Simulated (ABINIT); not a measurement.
Computed results, one entry a study.

```json
{"subject": "BSbSe3 (Pm-3m): zone-centre phonons", "lattice_ang": [[4.4745, 0.0, 0.0], [0.0, 4.4745, 0.0], [0.0, 0.0, 4.4745]], "atoms": [["Sb", 0.0, 0.0, 0.0], ["B", 0.5, 0.5, 0.5], ["Se", 0.5, 0.5, 0.0], ["Se", 0.5, 0.0, 0.5], ["Se", 0.0, 0.5, 0.5]], "method": "DFT LDA, scalar-relativistic, plane waves, HGH norm-conserving pseudopotentials", "program": "ABINIT 10.8.3", "settings_of_one_run": "cutoff 49 Ha, 6×6×6 k-mesh, ecutsm 3 Ha, nonlocal form spherical harmonics, Gaussian occupations, smearing width 0.01 Ha, q point (0, 0, 0), tolvrs 1.00e-10", "notes": "The structure was built from a prototype and need not be the compound’s stable phase. The program’s warnings: Pseudopotential file pspxc: 1, not equal TO input ixc: 7 \n. Spin-orbit coupling is left out, which can matter for the heavy elements here. The HGH files keep few electrons and have no core correction, which is cheap but rough for Sb. In a metal the frequencies hang on the k mesh and the smearing, most of all near Kohn anomalies.", "results": {"space_group_after_relaxation": "Pm-3m", "volume_per_atom": "17.9 Å³", "highest_optical_zone_centre_mode_no_lo_to_term": "158.4 cm⁻¹", "lowest_optical_zone_centre_mode": "-361.2 cm⁻¹", "imaginary_optical_modes_at_the_zone_centre_no_q_mesh_in_this_session": "yes"}}
```

Wall times in the study that this comes from, which may hold more runs than are used here (ABINIT, LDA, BSbSe3, 5 atoms), on shared hosts:

| run | k-mesh | cutoff | hardware | wall time |
| --- | --- | --- | --- | --- |
| single point | 4×4×4 | 49 Ha | 4 MPI ranks of Arm Neoverse V1 | 18 s |
| relax cell and atoms | 4×4×4 | 39.2 Ha | 4 MPI ranks of Arm Neoverse V1 | 72 s |
| relax cell and atoms | 6×6×6 | 49 Ha | 4 MPI ranks of Arm Neoverse V1 | 2.6 min |
| single point | 6×6×6 | 49 Ha | 4 MPI ranks of Arm Neoverse V1 | 43 s |
| zone-centre linear response | 6×6×6 | 49 Ha | 4 MPI ranks of Arm Neoverse V1 | 5.8 min |
| zone-centre analysis | 6×6×6 | 49 Ha | 1 thread of Arm Neoverse V1 | 0.51 s |

Each time is that of one step. Some steps read the files of earlier runs, which need not all be listed here.

[Host names and launcher messages were left out of these logs when they were recorded.]

[Logs are printed without paths, hosts, clocks, repeated set-up lines and the standing remarks that a program may print on its own settings, such as how far it seeks lower states.]

[Hosts, paths, dates, database ids (printed as entryN), source tags and the programs' standing remarks are cut or masked in the printed files.]
